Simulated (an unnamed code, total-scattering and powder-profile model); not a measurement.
# Local structure from G(r)

The sample is crystalline Sc3CrN. G(r) = 4πr[ρ(r) − ρ₀] is calculated in real space: each pair gives a Gaussian of variance (Ui + Uj)(1 − δ₂/r² + Qbroad²r²) and weight bi bj/⟨b⟩², damped by exp(−(Qdamp r)²/2) and cut at Qmax. Settings: X-ray weights (bi = Z), Uiso Cr 0.0059, Sc 0.0053, N 0.007 Å², Qmax 20 Å⁻¹, Qdamp 0.02 Å⁻¹, Qbroad 0.02 Å⁻¹, δ₂ 2 Å², r up to 20.0 Å.

r (Å), G (Å⁻²) and a bar:
```
     0.90      -0.49 ###########
     1.20      -0.67 ###########
     1.35      -1.17 ##########
     1.65      -1.42 ##########
     1.80      -1.01 ##########
     2.10      -0.41 ###########
     2.25       0.03 ############
     2.55      -2.10 #########
     2.85      -2.41 #########
     3.00       3.68 ################
     3.30       2.94 ###############
     3.45      -2.72 ########
     3.75      -1.85 #########
     4.05      -2.62 ########
     4.20      -2.75 ########
     4.50       2.09 ##############
     4.65      -2.62 ########
     4.95      -0.89 ###########
     5.10      -1.78 #########
     5.40      12.21 ###########################
     5.70      -3.56 #######
     5.85      -3.77 #######
     6.15      -1.01 ##########
     6.30       3.31 ################
     6.60      -2.47 #########
     6.75      -2.42 #########
     7.05       8.60 #######################
     7.35      -3.00 ########
     7.50      -3.46 #######
     7.80      -2.29 #########
     7.95      -3.82 #######
     8.25      11.96 ###########################
     8.55      -4.28 ######
     8.70      -4.93 #####
     9.00      -2.88 ########
     9.15      -3.75 #######
     9.45       7.96 ######################
     9.60       0.01 ############
     9.90       2.30 ###############
    10.20      -3.26 ########
    10.35       0.49 ############
    10.65      -5.62 #####
    10.80      -2.00 #########
    11.10      -3.52 #######
    11.40      14.42 ##############################
    11.55      -2.01 #########
    11.85      -6.25 ####
    12.00      -1.79 #########
    12.30       0.82 #############
    12.45      -6.31 ####
    12.75      -4.07 ######
    13.05       4.17 #################
    13.20      -2.25 #########
    13.50      -2.46 #########
    13.65       7.85 ######################
    13.95      -4.21 ######
    14.10      -1.19 ##########
    14.40       4.58 #################
    14.70      -2.92 ########
    14.85      -2.74 ########
    15.15       0.28 ############
    15.30      -6.77 ###
    15.60       1.62 ##############
    15.90       0.76 #############
    16.05      -3.43 #######
    16.35      10.99 ##########################
    16.50       3.12 ################
    16.80      -2.08 #########
    16.95      -4.92 #####
    17.25      -9.18
```

Q: Which pairs make the first peaks, at what distances and how many?

| maximum (Å) | G (Å⁻²) | heaviest pairs near it |
| --- | --- | --- |
| 2.19 | 0.3 | Sc–N 2.226 Å, 2 per Sc on average |
| 3.15 | 14.1 | Cr–Sc 3.147 Å, 12 per Cr on average; Sc–Sc 3.147 Å, 8 per Sc on average |
| 3.84 | -1.1 | Cr–N 3.855 Å, 8 per Cr on average |

Weights bi bj/⟨b⟩² an atom pair: Cr–Cr 1.63, Cr–Sc 1.43, Cr–N 0.48, Sc–Sc 1.25, Sc–N 0.42, N–N 0.14.

Some elements scatter nearly alike (Cr and Sc), so their split among the neighbours comes from the model, not from G(r).

Below the shortest distance G follows −4πρ₀r with ρ₀ = 0.0567 Å⁻³, a slope of -0.713 Å⁻³. The cut at Qmax adds ripples of period 2π/Qmax = 0.31 Å.

The structure:

Space group Pm-3m (no. 221), a = 4.4510 Å.

```csv
site,atom,x,y,z
1a,Cr,0,0,0
3c,Sc,1/2,0,1/2
1b,N,1/2,1/2,1/2
```

The structure is made up (other elements in a known structure type) and was relaxed with DFT (PBE) in that symmetry; it need not be stable.

The run (unnamed code, cell relaxation, PBE, spin-polarised, Sc3CrN, 5 atoms, k-mesh 6×6×6, cutoff 420 eV) took 17 s on 4 threads of Arm Neoverse V2, shared host.

[Logs are printed without paths, hosts, clocks, repeated set-up lines and the standing remarks that a program may print on its own settings, such as how far it seeks lower states.]

[A formula made up here can match a known compound.]
